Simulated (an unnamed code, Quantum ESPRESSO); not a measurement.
# Y2COS MXene, 1 layer: capacitance across a vacuum gap, part 2 of 6

How does the Fermi level of Y2COS MXene, 1 layer move as charge is added against a counter-electrode?

Quantum ESPRESSO 7.5; plane-wave DFT, PBE, GBRV ultrasoft pseudopotentials; geometry by the unnamed code with PAW datasets.

So far: The structure; Relaxation with the unnamed code.

## Step 3: SCF with pw.x: charge -0.0314 e

ESM with bc3 puts vacuum below and a metal electrode at the cell's upper end, z = c/2, which holds the counter charge and sets the zero of potential. tot_charge counts missing electrons, so a negative value adds electrons. The energies and forces that the log prints for charged cells are not used here.

Level of this step: plane-wave DFT, PBE, GBRV ultrasoft pseudopotentials (Quantum ESPRESSO 7.5).

Contents of q0.in:

```
&control
  prefix = 'q0'
  outdir = './out'
  pseudo_dir = './pseudo'
  calculation = 'scf'
  tprnfor = .true.
/
&system
  ibrav = 0
  nat = 5
  ntyp = 4
  ecutwfc = 40
  ecutrho = 200
  occupations = 'smearing'
  smearing = 'fd'
  degauss = 0.004
  assume_isolated = 'esm'
  esm_bc = 'bc3'
  tot_charge = -0.0314
/
&electrons
  conv_thr = 1e-08
  mixing_beta = 0.4
  electron_maxstep = 120
  mixing_mode = 'local-TF'
/
ATOMIC_SPECIES
  S   32.0600  s_pbe_v1.4.uspp.F.UPF
  Y   88.9058  y_pbe_v1.4.uspp.F.UPF
  C   12.0110  c_pbe_v1.2.uspp.F.UPF
  O   15.9990  o_pbe_v1.2.uspp.F.UPF
CELL_PARAMETERS angstrom
  3.63491353208823 -0.00000000000000 0.00000000000000
  -1.81745676604411 3.14792745934823 0.00000000000000
  0.00000000000000 0.00000000000000 21.89722030950000
ATOMIC_POSITIONS crystal
  S   0.333333333333 0.666666666667 0.012116312413
  Y   0.666666666667 0.333333333333 0.086126471290
  C   -0.000000000000 -0.000000000000 0.148944127513
  Y   0.333333333333 0.666666666667 0.230937707956
  O   0.666666666667 0.333333333333 0.261891069127
K_POINTS automatic
  24 24 1 0 0 0
```

Launch:

```bash
$ OMP_NUM_THREADS=1 mpirun -n 4 pw.x -nk 4 -in q0.in > q0.out
```

What it wrote:

```text
Program PWSCF v.7.5 starts
[citation notice left out]

     Parallel version (MPI & OpenMP), running on       4 processor cores
     Number of MPI processes:                 4
     Threads/MPI process:                     1

     MPI processes distributed on     1 nodes
[...]
Current dimensions of program PWSCF are:
     Max number of different atomic species (ntypx) = 10
     Max number of k-points (npk) =  40000
     Max angular momentum in pseudopotentials (lmaxx) =  4
     Message from routine setup:
     using ibrav=0 with symmetry is DISCOURAGED, use correct ibrav instead

     K-points division:     npool     =       4
     Subspace diagonalization in iterative solution of the eigenvalue problem:
     a serial algorithm will be used

     G-vector sticks info
     --------------------
     sticks:   dense  smooth     PW     G-vecs:    dense   smooth      PW
     Sum         649     511    163                80851    57677    9589

     Using Slab Decomposition

     bravais-lattice index     =            0
     lattice parameter (alat)  =       6.8690  a.u.
     unit-cell volume          =    1690.8473 (a.u.)^3
     number of atoms/cell      =            5
     number of atomic types    =            4
     number of electrons       =        38.03
     number of Kohn-Sham states=           23
     kinetic-energy cutoff     =      40.0000  Ry
     charge density cutoff     =     200.0000  Ry
     scf convergence threshold =      1.0E-08
     mixing beta               =       0.4000
     number of iterations used =            8  local-TF  mixing
     Exchange-correlation= SLA  PW   PBE  PBE
                           (   1   4   3   4   0   0   0)

     Effective Screening Medium Method
     =================================
     Boundary Conditions: Vacuum-Slab-Metal
     total charge in unit cell        =  -0.0314
     grid points for fit at edges     =        4

     celldm(1)=   6.868991  celldm(2)=   0.000000  celldm(3)=   0.000000
     celldm(4)=   0.000000  celldm(5)=   0.000000  celldm(6)=   0.000000

     crystal axes: (cart. coord. in units of alat)
               a(1) = (   1.000000  -0.000000   0.000000 )
               a(2) = (  -0.500000   0.866025   0.000000 )
               a(3) = (   0.000000   0.000000   6.024138 )

     reciprocal axes: (cart. coord. in units 2 pi/alat)
               b(1) = (  1.000000  0.577350 -0.000000 )
               b(2) = (  0.000000  1.154701 -0.000000 )
               b(3) = ( -0.000000 -0.000000  0.165999 )

     PseudoPot. # 1 for S  read from file:
     ./pseudo/s_pbe_v1.4.uspp.F.UPF
     Pseudo is Ultrasoft + core correction, Zval =  6.0
     Generated by new atomic code, or converted to UPF format
     Using radial grid of  907 points,  6 beta functions with:
                l(1) =   0
                l(2) =   0
                l(3) =   1
                l(4) =   1
                l(5) =   2
                l(6) =   2
     Q(r) pseudized with  8 coefficients,  rinner =    1.300   1.300   1.300
                                                       1.300   1.300

     PseudoPot. # 2 for Y  read from file:
     ./pseudo/y_pbe_v1.4.uspp.F.UPF
     Pseudo is Ultrasoft + core correction, Zval = 11.0
     Generated by new atomic code, or converted to UPF format
     Using radial grid of  885 points,  6 beta functions with:
                l(1) =   0
                l(2) =   0
                l(3) =   1
                l(4) =   1
                l(5) =   2
                l(6) =   2
     Q(r) pseudized with  8 coefficients,  rinner =    1.200   1.200   1.200
                                                       1.200   1.200

     PseudoPot. # 3 for C  read from file:
     ./pseudo/c_pbe_v1.2.uspp.F.UPF
     Pseudo is Ultrasoft + core correction, Zval =  4.0
     Generated by new atomic code, or converted to UPF format
     Using radial grid of  721 points,  4 beta functions with:
                l(1) =   0
                l(2) =   0
                l(3) =   1
                l(4) =   1
     Q(r) pseudized with  8 coefficients,  rinner =    1.100   1.100   1.100

     PseudoPot. # 4 for O  read from file:
     ./pseudo/o_pbe_v1.2.uspp.F.UPF
     Pseudo is Ultrasoft + core correction, Zval =  6.0
     Generated by new atomic code, or converted to UPF format
     Using radial grid of  737 points,  5 beta functions with:
                l(1) =   0
                l(2) =   0
                l(3) =   1
                l(4) =   1
                l(5) =   2
     Q(r) pseudized with  8 coefficients,  rinner =    0.900   0.900   0.900
                                                       0.900   0.900

     atomic species   valence    mass     pseudopotential
     S                 6.00    32.06000     S ( 1.00)
     Y                11.00    88.90580     Y ( 1.00)
     C                 4.00    12.01100     C ( 1.00)
     O                 6.00    15.99900     O ( 1.00)

      6 Sym. Ops. (no inversion) found

   Cartesian axes

     site n.     atom                  positions (alat units)
         1        S      tau(   1) = (  -0.0000000   0.5773503   0.0729903  )
         2        Y      tau(   2) = (   0.5000000   0.2886751   0.5188377  )
         3        C      tau(   3) = (   0.0000000   0.0000000   0.8972600  )
         4        Y      tau(   4) = (  -0.0000000   0.5773503   1.3912006  )
         5        O      tau(   5) = (   0.5000000   0.2886751   1.5776679  )

     number of k points=    61  Fermi-Dirac smearing, width (Ry)=  0.0040
                       cart. coord. in units 2pi/alat
        k(    1) = (   0.0000000   0.0000000   0.0000000), wk =   0.0034722
        k(    2) = (   0.0000000   0.0481125   0.0000000), wk =   0.0208333
        k(    3) = (   0.0000000   0.0962250   0.0000000), wk =   0.0208333
        k(    4) = (   0.0000000   0.1443376   0.0000000), wk =   0.0208333
        k(    5) = (   0.0000000   0.1924501   0.0000000), wk =   0.0208333
        k(    6) = (   0.0000000   0.2405626   0.0000000), wk =   0.0208333
        k(    7) = (   0.0000000   0.2886751   0.0000000), wk =   0.0208333
        k(    8) = (   0.0000000   0.3367877   0.0000000), wk =   0.0208333
        k(    9) = (   0.0000000   0.3849002   0.0000000), wk =   0.0208333
        k(   10) = (   0.0000000   0.4330127   0.0000000), wk =   0.0208333
[...]
k(   61) = (   0.3333333   0.5773503   0.0000000), wk =   0.0069444

     Dense  grid:    80851 G-vectors     FFT dimensions: (  32,  32, 192)

     Smooth grid:    57677 G-vectors     FFT dimensions: (  27,  27, 180)

[...]
total energy              =    -253.83942851 Ry
     estimated scf accuracy    <       0.09516281 Ry

     iteration #  6     ecut=    40.00 Ry     beta= 0.40
[...]
total energy              =    -253.83888963 Ry
     estimated scf accuracy    <       0.04172035 Ry

     iteration #  7     ecut=    40.00 Ry     beta= 0.40
[...]
total energy              =    -253.83541587 Ry
     estimated scf accuracy    <       0.02687764 Ry

     iteration #  8     ecut=    40.00 Ry     beta= 0.40
[...]
c_bands:  1 eigenvalues not converged
     c_bands:  1 eigenvalues not converged
     c_bands:  1 eigenvalues not converged
     c_bands:  1 eigenvalues not converged
[...]
total energy              =    -253.84199410 Ry
     estimated scf accuracy    <       0.01190069 Ry

     iteration #  9     ecut=    40.00 Ry     beta= 0.40
[...]
c_bands:  1 eigenvalues not converged
     c_bands:  1 eigenvalues not converged
[...]
total energy              =    -253.83570608 Ry
     estimated scf accuracy    <       0.01743788 Ry

     iteration # 10     ecut=    40.00 Ry     beta= 0.40
[...]
total energy              =    -253.83370778 Ry
     estimated scf accuracy    <       0.01266647 Ry

     iteration # 11     ecut=    40.00 Ry     beta= 0.40
[...]
negative rho (up, down):  6.724E-08 0.000E+00

[...]
total energy              =    -253.83315919 Ry
     estimated scf accuracy    <       0.00723056 Ry

     iteration # 12     ecut=    40.00 Ry     beta= 0.40
[...]
negative rho (up, down):  6.892E-06 0.000E+00

[...]
total energy              =    -253.83337860 Ry
     estimated scf accuracy    <       0.00235037 Ry

[... 24 further iterations ...]
     iteration # 37     ecut=    40.00 Ry     beta= 0.40
[...]
negative rho (up, down):  3.181E-04 0.000E+00

[...]
total energy              =    -253.83556569 Ry
     estimated scf accuracy    <       0.00004978 Ry

     iteration # 38     ecut=    40.00 Ry     beta= 0.40
[...]
negative rho (up, down):  3.596E-04 0.000E+00

[...]
total energy              =    -253.83583679 Ry
     estimated scf accuracy    <       0.00001160 Ry

     iteration # 39     ecut=    40.00 Ry     beta= 0.40
[...]
negative rho (up, down):  3.637E-04 0.000E+00

[...]
total energy              =    -253.83591749 Ry
     estimated scf accuracy    <       0.00000276 Ry

     iteration # 40     ecut=    40.00 Ry     beta= 0.40
[...]
negative rho (up, down):  3.819E-04 0.000E+00

[...]
total energy              =    -253.83591148 Ry
     estimated scf accuracy    <       0.00000068 Ry

     iteration # 41     ecut=    40.00 Ry     beta= 0.40
[...]
negative rho (up, down):  3.729E-04 0.000E+00

[...]
total energy              =    -253.83581904 Ry
     estimated scf accuracy    <       0.00000331 Ry

     iteration # 42     ecut=    40.00 Ry     beta= 0.40
[...]
negative rho (up, down):  4.077E-04 0.000E+00

[...]
total energy              =    -253.83587782 Ry
     estimated scf accuracy    <       0.00000028 Ry

     iteration # 43     ecut=    40.00 Ry     beta= 0.40
[...]
negative rho (up, down):  4.003E-04 0.000E+00

[...]
total energy              =    -253.83587661 Ry
     estimated scf accuracy    <       0.00000007 Ry

     iteration # 44     ecut=    40.00 Ry     beta= 0.40
[...]
negative rho (up, down):  4.003E-04 0.000E+00

[...]
total energy              =    -253.83586694 Ry
     estimated scf accuracy    <       0.00000003 Ry

     iteration # 45     ecut=    40.00 Ry     beta= 0.40
[...]
negative rho (up, down):  4.066E-04 0.000E+00

[...]
total energy              =    -253.83586050 Ry
     estimated scf accuracy    <       0.00000004 Ry

     iteration # 46     ecut=    40.00 Ry     beta= 0.40
[...]
negative rho (up, down):  4.025E-04 0.000E+00

[...]
End of self-consistent calculation

          k = 0.0000 0.0000 0.0000 (  7115 PWs)   bands (ev):

   -43.9406 -43.3716 -24.2122 -23.7701 -23.7701 -23.5799 -23.2520 -23.2520
   -19.5423 -14.1222 -11.2779  -6.1494  -6.1494  -5.8843  -5.0146  -3.6151
    -3.6151  -2.8747  -1.9039  -1.9036   0.3730   1.0659   1.3154

          k = 0.0000 0.0481 0.0000 (  7152 PWs)   bands (ev):

   -43.9397 -43.3709 -24.2116 -23.7886 -23.7724 -23.5765 -23.2615 -23.2539
   -19.5256 -14.1103 -11.2752  -6.1705  -6.1348  -5.8528  -5.0008  -3.6924
    -3.6105  -2.8058  -2.0023  -1.9362   0.3954   1.0598   1.3241

          k = 0.0000 0.0962 0.0000 (  7158 PWs)   bands (ev):

   -43.9371 -43.3687 -24.2109 -23.8396 -23.7790 -23.5682 -23.2892 -23.2594
   -19.4780 -14.0759 -11.2668  -6.2105  -6.0920  -5.7820  -4.9638  -3.8525
    -3.5983  -2.6807  -2.2586  -2.0245   0.4617   0.9938   1.3574

          k = 0.0000 0.1443 0.0000 (  7168 PWs)   bands (ev):

   -43.9330 -43.3653 -24.2142 -23.9114 -23.7895 -23.5570 -23.3326 -23.2683
   -19.4058 -14.0221 -11.2511  -6.2439  -6.0236  -5.6988  -4.9166  -4.0102
    -3.5830  -2.7224  -2.4718  -2.1469   0.5643   0.8594   1.4389

          k = 0.0000 0.1925 0.0000 (  7188 PWs)   bands (ev):

   -43.9276 -43.3608 -24.2324 -23.9848 -23.8032 -23.5445 -23.3879 -23.2797
   -19.3178 -13.9541 -11.2258  -6.2623  -5.9346  -5.6143  -4.8774  -4.1316
    -3.5711  -3.0814  -2.4639  -2.2790   0.6180   0.7824   1.5447

          k = 0.0000 0.2406 0.0000 (  7194 PWs)   bands (ev):

   -43.9214 -43.3555 -24.2834 -24.0338 -23.8190 -23.5326 -23.4491 -23.2930
   -19.2230 -13.8780 -11.1887  -6.2675  -5.8309  -5.5318  -4.8556  -4.2412
    -3.5703  -3.4212  -2.5026  -2.3999   0.4745   0.9385   1.6407

[...]
the Fermi energy is    -2.8101 ev

!    total energy              =    -253.83585916 Ry
     estimated scf accuracy    <          7.2E-09 Ry
     smearing contrib. (-TS)   =      -0.00305252 Ry
     internal energy E=F+TS    =    -253.83280665 Ry

     The total energy is F=E-TS. E is the sum of the following terms:
     one-electron contribution =  -10932.08265604 Ry
     hartree contribution      =    5467.41049481 Ry
     xc contribution           =     -74.09276339 Ry
     ewald contribution        =    5284.93211798 Ry

     convergence has been achieved in  46 iterations

     negative rho (up, down):  4.025E-04 0.000E+00

     Forces acting on atoms (cartesian axes, Ry/au):

     atom    1 type  1   force =     0.00000000    0.00000000    0.00001085
     atom    2 type  2   force =     0.00000000    0.00000000   -0.00021336
     atom    3 type  3   force =    -0.00000000   -0.00000000    0.00271913
     atom    4 type  2   force =     0.00000000    0.00000000   -0.01093934
     atom    5 type  4   force =     0.00000000    0.00000000    0.00886290

     Total force =     0.014341     Total SCF correction =     0.000241

[...]
=------------------------------------------------------------------------------=
   JOB DONE.
=------------------------------------------------------------------------------=
[...]
```

Read from the output:

```
Fermi energy                                                   : -2.810 eV
vacuum line at the lower end of the cell, over the Fermi level : 6.789 eV
slope of the potential above                                   : -0.4976 eV/Å
vacuum line at the upper end of the cell, over the Fermi level : 2.809 eV
```

Electrostatic potential energy of an electron; zero at the Fermi level. Potential energy, planar mean against z:

```
z (Å)  potential energy, planar mean (eV)
-10.5                                6.79
-10.0                                6.79
 -9.5                                6.79
 -9.0                                6.79
 -8.5                                6.79
 -8.0                                6.79
 -7.5                                6.79
 -7.0                                6.79
 -6.5                                6.79
 -6.0                                6.79
 -5.5                                6.79
 -5.0                                6.79
 -4.5                                6.79
 -4.0                                6.79
 -3.5                                6.79
 -3.0                                6.79
 -2.5                                6.78
 -2.0                                6.76
 -1.5                                6.65
 -1.0                                6.07
 -0.5                                3.25
  0.0                               -5.50
  0.5                               -7.32
  1.0                               -3.03
  1.5                               -12.4
  2.0                               -17.6
  2.5                               -6.41
  3.0                               -3.87
  3.5                               -2.78
  4.0                              0.0827
  4.5                               -7.54
  5.0                               -18.7
  5.5                               -15.5
  6.0                               -4.54
  6.5                                2.94
  7.0                                4.29
  7.5                                4.40
  8.0                                4.24
  8.5                                4.02
  9.0                                3.78
  9.5                                3.53
 10.0                                3.28
 10.5                                3.03
```

Routines nest. By routine:

```
     routine   calls
       PWSCF       1
   electrons       1
     c_bands      46
     cegterg     736
       h_psi    5019
        fftw  112218
    vloc_psi    5019
    sum_band      46
      calbec    5819
     mix_rho      46
  add_vuspsi    5019
h_psi:calbec    5019
       s_psi    5019
        ffts    5020
```

The run needed 46 iterations to bring the estimated error under 1e-08 Ry.

Inside the slab this potential holds the local part of the pseudopotentials, which can be repulsive at the nuclei; only its value in the vacuum has a meaning of its own.

Gauss's law asks for a slope of 180.95 q/A = -0.497 eV/Å in the gap; the run gives -0.498.

(Continued in part 3 of 6.)

[Logs are printed without paths, hosts, clocks, repeated set-up lines and the standing remarks that a program may print on its own settings, such as how far it seeks lower states.]

[Hosts, paths, dates, database ids (printed as entryN), source tags and the programs' standing remarks are cut or masked in the printed files.]

[Maps of the electrostatic potential energy from the unnamed code leave out the sawtooth potential of an applied field or a dipole correction, so their vacuum need not be flat; planar profiles and work functions include it.]
